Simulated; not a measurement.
# SrLiBr3 (built on the sites of a database entry of BaLiF3): phonons up a ladder of methods, part 2 of 4

Which level is worth its cost for the vibrations of SrLiBr3 (built on the sites of a database entry of BaLiF3)?

DFT PBEsol, scalar-relativistic, plane waves, PAW (the session's first sound run).

So far. Step 4 (Tight relaxation): The forces vanish by symmetry and the pressure is 0.006 GPa, within the tolerances set. The cell now holds 25.37 Å³/atom.

The structure was built from a prototype and need not be the compound's stable phase.

## Step 5: Phonons at this level, cutoff 420 eV, spin none

Phonons at the base level, against which the other rungs are read.

input.yaml

```yaml
crystal:
  lattice:
    - [5.0242462622, 0.0, 0.0]
    - [0.0, 5.0242462622, 0.0]
    - [0.0, 0.0, 5.0242462622]
  atoms:
    - { symbol: Sr, position: [0.0, 0.0, 0.0] }
    - { symbol: Li, position: [0.5, 0.5, 0.5] }
    - { symbol: Br, position: [0.0, 0.5, 0.5] }
    - { symbol: Br, position: [0.5, 0.5, 0.0] }
    - { symbol: Br, position: [0.5, 0.0, 0.5] }
kpoints:
  mp_grid: { grid: [4, 4, 4] }
hamiltonian:
  xc: pbesol
scf:
  occupations: { method: fixed }
output:
  eigenvalues: true
phonons:
  method: dfpt
  dielectric: true
  rigid_motions: translations
  raman: true
```

Command:

```
$ dft run input.yaml --threads 8 --pin off --max-ram 14336MiB --backend cpu --events-out ev --progress --plain --runs-dir out
```

Numbers of over 12 decimals in the logs are rounded to 6 here.

Output:

```text
[...]
Crystal: 5 atoms, lattice volume = 126.827 Å³
Basis set: ecut = 420 eV, 2517 PW (Γ), exchange–correlation on 72×72×72 points (8 copies of the dense FFT grid, shifted against one another)
Bands: 22, of which v1, the nominal top of the filled ones, is band 17 counted from 1 (16 counted from 0)
Symmetry: 48 space group operations
k-points: 30 of 64 (irreducible under 2 space group operations, time reversal used)
[...]
SCF iter   1: F=—  HF=-11913.247525 eV  |F-HF|=—  |Δ(HF+E_count)|=         —  Δρ=2.41e-3  dr2=1.02e-2  ethr=1.77e-3  ⟨swp⟩=6.5  Hψ=3456  notcnv=0  defer=65
[...]
SCF iter   7: F=-11913.246848 eV  HF=-11913.246848 eV  |F-HF|=1.09e-11  |Δ(HF+E_count)|=   1.16e-9  Δρ=2.39e-7  dr2=6.37e-11  ethr=1.00e-12  ⟨swp⟩=18.4  Hψ=5997  notcnv=0
SCF 1 converged in 7 iterations: F = -11913.246848 eV  dr2 = 6.37e-11
[...]
DFPT response loops at Γ: preconditioner auto → none (the input reference at scf.mixing.eps_inf says where Resta's filter doesn't serve); β = 0.50; Broyden in place of MSR1
── the response to a field inside a basis, on 8×8×8 k-points: an SCF that follows is theirs, and a resumed run solves both again ──
Bands: 18, of which v1, the nominal top of the filled ones, is band 17 counted from 1 (16 counted from 0)
k-points: 20 of 512
[...]
Eigensolver: Dense (20 Hₖ)
SCF iter   1: F=—  HF=-11913.241730 eV  |F-HF|=—  |Δ(HF+E_count)|=         —  Δρ=7.20e-5  dr2=1.39e-6  ethr=1.00e-1
[...]
SCF iter   5: F=-11913.241735 eV  HF=-11913.241735 eV  |F-HF|=1.82e-12  |Δ(HF+E_count)|=  1.82e-10  Δρ=5.07e-8  dr2=5.34e-12  ethr=1.00e-12
SCF 1 converged in 5 iterations: F = -11913.241735 eV  dr2 = 5.34e-12
[...]
WARN: field response: ε∞ stands inside a basis, on 8×8×8 points; the force constants stand on the 4×4×4 k-mesh, whose period is 12.43 times the interband length at k = (0.0000, 0.0000, 0.0000), direct gap 2.989 eV, under 14: take them and everything formed from them as unconverged, and compare with a denser kpoints.mp_grid
SCF converged after 7 iterations
Free energy (F): -11913.246848 eV
[...]
Internal energy: -11913.246848 eV  (E = F + TS)
E sigma→0 (E₀):  -11913.246848 eV
Fermi energy:    4.522101 eV
[...]
--- Band table (eV; the first three rows and the last of 30) ---
  k-point 0: bands = [... 13 lower, 3.4228, 4.2752, 4.2752, 4.2752, 7.2643, 8.0247, 8.0247, 8.9539, ... 1 higher]
  k-point 1: bands = [... 13 lower, 3.1743, 3.5467, 4.0686, 4.0686, 8.2658, 8.5252, 8.8564, 9.0984, ... 1 higher]
  k-point 2: bands = [... 13 lower, 2.8681, 2.8681, 3.9039, 3.9039, 9.1364, 9.2707, 9.7695, 9.8181, ... 1 higher]
  k-point 29: bands = [... 13 lower, 4.3333, 4.5221, 4.5221, 4.5221, 8.0207, 9.0672, 9.0672, 9.0672, ... 1 higher]
--- Phonons (Γ-DFPT): 4 representative perturbations + reference, on 30 of 64 k-points (Σ response iterations 12) ---
  k mesh reduced under 2 symmetry operations, with k and −k counted as one. Each operation leaves every solved perturbation unchanged. A smaller set is not considered because the run solves the response to a homogeneous field
  ASR residual: 8.456e-4 → 0.000e0 eV/Å²; symmetrization residual: 1.379e-6 eV/Å²
  ASR residual per site (eV/Å²): 8.46e-4 2.59e-4 2.52e-4 2.52e-4 2.52e-4
  Γ frequencies (cm⁻¹): -62.07 -62.07 -62.07 0.00 0.00 0.00 23.87 23.87 23.87 116.77 116.77 116.77 327.17 327.17 327.17
  ε∞ (high-frequency dielectric tensor):
        4.005426     0.000000     0.000000
        0.000000     4.005426     0.000000
        0.000000     0.000000     4.005426
  softest optical mode at Γ: -62.07 cm⁻¹; the repairs (sum rule, projections) moved no ω² at Γ by more than (3.31 cm⁻¹)²
  Born effective charges Z* (e; rows j = field, columns β = displacement):
    site 0:
         2.94918   -0.00000    0.00000
         0.00000    2.94918    0.00000
        -0.00000    0.00000    2.94918
    site 1:
         1.13822   -0.00000    0.00000
         0.00000    1.13822    0.00000
         0.00000    0.00000    1.13822
    site 2:
        -1.23696   -0.00000   -0.00000
        -0.00000   -1.42522    0.00000
         0.00000   -0.00000   -1.42522
    site 3:
        -1.42522    0.00000   -0.00000
        -0.00000   -1.42522    0.00000
        -0.00000    0.00000   -1.23696
    site 4:
        -1.42522    0.00000    0.00000
         0.00000   -1.23696    0.00000
        -0.00000    0.00000   -1.42522
  Z* charge neutrality: 5.373e-4 e pre-enforcement
  solved inside a basis spanned on kpoints, on 8×8×8 k-points: ε∞ is read to err by 9.9e-3, Z* by 1.1e-2 e (field_mesh: kpoints solves on kpoints); Z* is corrected for what the basis lacks
  Raman tensors (in the event stream and the table raman_tensors.tsv): an entry may err by 2.9e-3 Å², one of the second-order susceptibility by 6.5e-20 pm/V (basis, points and sum rule); their sum over the sites missed zero by 3.492e-20 Å² ahead of its enforcement
  optical modes at Γ without the LO–TO term, one row a degenerate level:
      ω (cm⁻¹)  modes    IR ((D/Å)²/amu)  static Raman (Å⁴/amu)  depolarisation
        -62.07      3            10.2257                 0.0000               —
         23.87      3             0.0000                 0.0000               —
        116.77      3             0.9436                 0.0000               —
        327.17      3            13.4658                 0.0000               —
  optical modes at Γ + LO–TO along q̂ = [1.0000, 0.0000, 0.0000]:
      ω (cm⁻¹)  modes    IR ((D/Å)²/amu)  static Raman (Å⁴/amu)  depolarisation
        -62.07      2             6.8171                 0.0000               —
         23.87      3             0.0000                 0.0000               —
         81.00      1             1.4866                 0.0000               —
        116.77      2             0.6290                 0.0000               —
        127.63      1             1.0597                 0.0000               —
        327.17      2             8.9772                 0.0000               —
        358.40      1             5.6655                 0.0000               —
  optical modes at Γ + LO–TO along q̂ = [0.0000, 1.0000, 0.0000]:
      ω (cm⁻¹)  modes    IR ((D/Å)²/amu)  static Raman (Å⁴/amu)  depolarisation
        -62.07      2             6.8171                 0.0000               —
         23.87      3             0.0000                 0.0000               —
         81.00      1             1.4866                 0.0000               —
        116.77      2             0.6290                 0.0000               —
        127.63      1             1.0597                 0.0000               —
        327.17      2             8.9772                 0.0000               —
        358.40      1             5.6655                 0.0000               —
  optical modes at Γ + LO–TO along q̂ = [0.0000, 0.0000, 1.0000]:
      ω (cm⁻¹)  modes    IR ((D/Å)²/amu)  static Raman (Å⁴/amu)  depolarisation
        -62.07      2             6.8171                 0.0000               —
         23.87      3             0.0000                 0.0000               —
         81.00      1             1.4866                 0.0000               —
        116.77      2             0.6290                 0.0000               —
        127.63      1             1.0597                 0.0000               —
        327.17      2             8.9772                 0.0000               —
        358.40      1             5.6655                 0.0000               —
```

Elapsed: 76 s, on 8 threads of Arm Neoverse V1, shared host; peak memory 2 GiB.

In the SCF lines HF is the Harris–Foulkes energy and dr2 the Hartree energy of the density residual, in eV; the loop may stop once dr2 is under the threshold and the program's other checks hold. Hψ counts applications of the Hamiltonian.

Numbers from this step:

```yaml
sum_rule_residual_before_enforcement: 8.46e-4 eV/Å²
miss_of_the_charge_sum_rule: 5.37e-4 e
estimated_error_of_the_dielectric_tensor: 0.009899
estimated_error_of_the_born_charges: 0.01091 e
point_group: m-3m
highest_optical_mode_at_the_zone_centre_no_lo_to_term: 327.2 cm⁻¹
lowest_optical_zone_centre_mode: -62.07 cm⁻¹
mean_high_frequency_dielectric_constant: 4.005
largest_born_charge_third_of_the_trace: 2.949 e
top_of_the_zone_centre_spectrum_with_the_field: 358.4 cm⁻¹
```

Without the LO-TO term. Patterns of degenerate modes are one choice out of their space. Modes at Γ, with each element's share of the kinetic energy (negative means imaginary):

```csv
mode,frequency (cm⁻¹),symmetry,Sr %,Li %,Br %
1,-62.1,T1u,73,0,27
2,-62.1,T1u,73,0,27
3,-62.1,T1u,73,0,27
4,0.0,acoustic,26,2,72
5,0.0,acoustic,26,2,72
6,0.0,acoustic,26,2,72
7,23.9,T2u,0,0,100
8,23.9,T2u,0,0,100
9,23.9,T2u,0,0,100
10,116.8,T1u,1,9,90
11,116.8,T1u,1,9,90
12,116.8,T1u,1,9,90
13,327.2,T1u,0,89,11
14,327.2,T1u,0,89,11
15,327.2,T1u,0,89,11
```

Displacements in mode 3 (-62.1 cm⁻¹), the largest set to 1:
```
Sr1  1.00 -0.37  0.12
Li2 -0.20  0.07 -0.02
Br3 -0.26  0.15 -0.05
Br4 -0.41  0.15 -0.03
Br5 -0.41  0.10 -0.05
```

Displacements in mode 10 (116.8 cm⁻¹), the largest set to 1:
```
Sr1 -0.08 -0.01  0.00
Li2  1.00  0.08  0.06
Br3  0.77 -0.03 -0.02
Br4 -0.38 -0.03  0.04
Br5 -0.38  0.06 -0.02
```

Optical modes at the zone centre, without and with the macroscopic field of the longitudinal modes; each column is sorted by frequency, so a row need not hold one and the same mode. Modes with and without the field, by row:

```csv
rank among optical modes,no field (cm⁻¹),"q along (1, 0, 0) (cm⁻¹)"
1,-62.1,-62.1
2,-62.1,-62.1
3,-62.1,23.9
4,23.9,23.9
5,23.9,23.9
6,23.9,81
7,116.8,116.8
8,116.8,116.8
9,116.8,127.6
10,327.2,327.2
11,327.2,327.2
12,327.2,358.4
```

High-frequency dielectric tensor:

```
4.01 0.00 0.00
0.00 4.01 0.00
0.00 0.00 4.01
```

Born charge (rows field, columns displacement) (e), principal values of the symmetric part by kind of site:

```csv
atom,atoms with these values,low,middle,high,mean
Sr1,1,2.95,2.95,2.95,2.95
Li2,1,1.14,1.14,1.14,1.14
Br3,3,-1.43,-1.43,-1.24,-1.36
```

In full for Li2:

```
1.14 0.00 0.00
0.00 1.14 0.00
0.00 0.00 1.14
```

Transverse modes; imaginary modes are left out. Lines of the infrared spectrum (strongest = 100):

```csv
position (cm⁻¹),label,relative intensity
24,T2u,0.0
117,T1u,7.0
327,T1u,100
```

Acoustic zeros apart, the lowest mode solved is imaginary, 62.1i cm⁻¹, so the energy falls along it.

The log warns of the k mesh: “the force constants stand on the 4×4×4 k-mesh, whose period is 12.43 times the interband length at k = (0.0000, 0.0000, 0.0000), direct gap 2.989 eV, under 14: take them and everything formed from them as unconverged”.

## Step 6: Relaxation at the next level, cutoff 420 eV, spin none

LDA is the simplest rung. It overbinds, so a smaller cell is to be expected. The cell is relaxed at this level first, starting from the base cell; the level goes from PBEsol, PAW to LDA, PAW.

This step: DFT LDA, scalar-relativistic, plane waves, PAW.

input.yaml, the sections that differ from step 5:

```yaml
hamiltonian:
  xc: lda
output:
  forces: true
  stress: true
  eigenvalues: true
  write_density: true
  write_potential: true
  elf: true
  volumetric_format: npy
relax:
  adjacent_minimum: "off"
  f_tol: 0.001
  max_steps: 60
  cell: { stress_tol: 0.01 }
# crystal, kpoints, scf: as in step 5
# phonons: removed
```

Output:

```text
[...]
Crystal: 5 atoms, lattice volume = 126.827 Å³
Basis set: ecut = 420 eV, 2517 PW (Γ)
Bands: 22, of which v1, the nominal top of the filled ones, is band 17 counted from 1 (16 counted from 0)
Symmetry: 48 space group operations
[...]
k-points: 10 of 64
[...]
--- Relaxed structure (2 steps of the walk, 2 accepted, 1 SCFs on fresh bases) ---
[...]
cell:  # Å, volume = 120.4408 Å³
    - [4.938457, 0, 0]
    - [0, 4.938457, 0]
    - [0, 0, 4.938457]
  atoms:
    - { symbol: Sr, position: [0, 0, 0] }
    - { symbol: Li, position: [0.5, 0.5, 0.5] }
    - { symbol: Br, position: [0, 0.5, 0.5] }
    - { symbol: Br, position: [0.5, 0.5, 0] }
    - { symbol: Br, position: [0.5, 0, 0.5] }
[key lines of the parts left out:]
SCF converged after 6 iterations
Free energy (F): -11736.288713 eV
Fermi energy:    4.923671 eV
P = ⅓ Tr σ = -0.0058 GPa (-0.058 kbar)
```

The job ended after 1.5 s (8 threads; peak memory 0.45 GiB; 8.5 s of CPU time).

Step by step:

```csv
step,energy less that of the first step (eV),largest force component (eV/Å),pressure (GPa),volume (Å³)
1,0.0000,0.0000,-1.72,126.83
2,-0.0370,0.0000,-0.01,120.44
3*,-0.0361,0.0000,-0.01,120.44
```

Relaxation steps marked * repeat the geometry before them on a plane-wave basis chosen anew for their cell, so energy and pressure can jump there.

Forces are held to the 48 operations that the run works with; a distortion that breaks them can't arise in this run.

```csv
"conventional cell, symmetrised",before,after,change
a (Å),5.024,4.938,-1.7 %
b (Å),5.024,4.938,-1.7 %
c (Å),5.024,4.938,-1.7 %
volume (Å³/atom),25.37,24.09,-5.0 %
```

The relaxed structure:

```xyz
5
Lattice="4.9385 0.0000 0.0000 0.0000 4.9385 0.0000 0.0000 0.0000 4.9385" Properties=species:S:1:pos:R:3 pbc="T T T"
Sr    0.0000    0.0000    0.0000
Li    2.4692    2.4692    2.4692
Br    0.0000    2.4692    2.4692
Br    2.4692    2.4692    0.0000
Br    2.4692    0.0000    2.4692
```

This step gave:

- pressure: -0.005764 GPa
- gap on the k-mesh: 2.680 eV
- volume per atom: 24.09 Å³
- direct gap on mesh: 2.955 eV

Valence density in the ac plane at fractional y = 0.500, with atoms of Li and Br within 0.2 Å of it. It is the smooth field of the valence electrons, not physical close to the nuclei.

Ten steps, logarithmic in the rise over the least value, from '0' (0.0 e/Å³) to '9' (6.4 e/Å³), each cell a mean:
```
00124655653200
00123566643100
21112455432112
43211233221233
55421112112345
56532267412466
35642499723565
46542389613565
66531134212456
54321122211234
22112344321122
11113556542111
00124665653100
00125643554200
```
Columns run along a (4.9 Å), rows up along c (4.9 Å). Atoms in or near the plane, at fractional coordinates: Li at (0.50, 0.50), Br at (0.00, 0.50), Br at (0.50, 0.00).

Electrostatic potential energy in the ac plane at fractional y = 0.500, with atoms of Li and Br within 0.2 Å of it. With pseudopotentials it is smooth inside the atoms' cores, unlike the true potential.

Ten even steps from '_' (-70 eV) to '@' (10 eV), each cell a mean:
```
@@@@@@@@%%==____..**@@@@@@@@
@@@@@@@@@@##==--++%%@@@@@@@@
@@@@@@@@@@@@%%%%%%@@@@@@@@@@
@@@@@@@@@@@@@@@@@@@@@@@@@@@@
**##@@@@@@@@@@%%@@@@@@@@%%**
__::##@@@@%%##**##@@@@%%++..
__..++@@@@%%++++**%%@@%%--__
__..**@@@@%%**++##@@@@%%==__
--++%%@@@@@@%%%%%%@@@@@@##==
%%@@@@@@@@@@@@@@@@@@@@@@@@%%
@@@@@@@@@@@@@@@@@@@@@@@@@@@@
@@@@@@@@@@%%**++##@@@@@@@@@@
@@@@@@@@@@++....::##@@@@@@@@
@@@@@@@@%%--______**@@@@@@@@
```
Columns run along a (4.9 Å; values clipped at the 3rd and 97th percentile), rows up along c (4.9 Å). Atoms in or near the plane, at fractional coordinates: Li at (0.50, 0.50), Br at (0.00, 0.50), Br at (0.50, 0.00).

ELF in the ac plane at fractional y = 0.500, with atoms of Li and Br within 0.2 Å of it. It is the smooth field of the valence electrons, not physical close to the nuclei.

Ten even steps from '_' (0.02) to '@' (0.97), each cell a mean:
```
____::**%%##::__==%%##==____
..____--##%%####%%%%++::____
++--....==##%%%%%%**::__::==
%%##==....--++**++::__::++##
%%%%##==..__________::**%%%%
::**%%##::__==++::__++%%%%==
__--%%%%--..%%@@++__**%%##__
__++%%%%::__##%%==__++%%##::
**%%%%**..____..____--##%%##
%%%%**::__..::--::....==##%%
**++::__::**%%%%##==....--**
::..__::**%%%%%%%%##==..__::
____..++%%%%++--**%%##--____
____::**%%**____::%%%%++..__
```
Columns run along a (4.9 Å), rows up along c (4.9 Å). Atoms in or near the plane, at fractional coordinates: Li at (0.50, 0.50), Br at (0.00, 0.50), Br at (0.50, 0.00).

The volume is 24.09 Å³/atom, -5.0 % against the base level.

## Step 7: Phonons at this level, cutoff 420 eV, spin none (run 2)

Phonons at this level's own cell.

input.yaml

```yaml
crystal:
  lattice:
    - [4.9384566345, 0.0, 0.0]
    - [0.0, 4.9384566345, 0.0]
    - [0.0, 0.0, 4.9384566345]
  atoms:
    - { symbol: Sr, position: [0.0, 0.0, 0.0] }
    - { symbol: Li, position: [0.5, 0.5, 0.5] }
    - { symbol: Br, position: [0.0, 0.5, 0.5] }
    - { symbol: Br, position: [0.5, 0.5, 0.0] }
    - { symbol: Br, position: [0.5, 0.0, 0.5] }
kpoints:
  mp_grid: { grid: [4, 4, 4] }
hamiltonian:
  xc: lda
scf:
  occupations: { method: fixed }
output:
  eigenvalues: true
phonons:
  method: dfpt
  dielectric: true
  rigid_motions: translations
  raman: true
```

Output:

```text
[...]
Crystal: 5 atoms, lattice volume = 120.441 Å³
Basis set: ecut = 420 eV, 2373 PW (Γ), exchange–correlation on 72×72×72 points (8 copies of the dense FFT grid, shifted against one another)
Bands: 22, of which v1, the nominal top of the filled ones, is band 17 counted from 1 (16 counted from 0)
Symmetry: 48 space group operations
k-points: 30 of 64 (irreducible under 2 space group operations, time reversal used)
[...]
optical modes at Γ + LO–TO along q̂ = [0.0000, 0.0000, 1.0000]:
      ω (cm⁻¹)  modes    IR ((D/Å)²/amu)  static Raman (Å⁴/amu)  depolarisation
[...]
121.02      2             0.7308                 0.0000               —
        133.19      1             1.1970                 0.0000               —
        346.14      2             8.7646                 0.0000               —
        375.26      1             5.4564                 0.0000               —
[key lines of the parts left out:]
SCF converged after 8 iterations
Free energy (F): -11736.288712 eV
Fermi energy:    4.923672 eV
```

It took 71 s on 8 threads; peak memory 2 GiB; 8.1 min of CPU time.

The highest optical mode at the zone centre (no LO-TO term) is 346.1 cm⁻¹, +19.0 cm⁻¹ against the base run, at a volume -5.0 % from the base. Acoustic zeros apart, the lowest mode solved is imaginary, 58.3i cm⁻¹, so the energy falls along it.

The log warns of the k mesh: “the force constants stand on the 4×4×4 k-mesh, whose period is 12.16 times the interband length at k = (0.0000, 0.0000, 0.0000), direct gap 2.955 eV, under 14: take them and everything formed from them as unconverged”.

[end of part 2 of 4]

[Logs are printed without paths, hosts, clocks, repeated set-up lines and the standing remarks that a program may print on its own settings, such as how far it seeks lower states.]

[Hosts, paths, dates, database ids (printed as entryN), source tags and the programs' standing remarks are cut or masked in the printed files.]
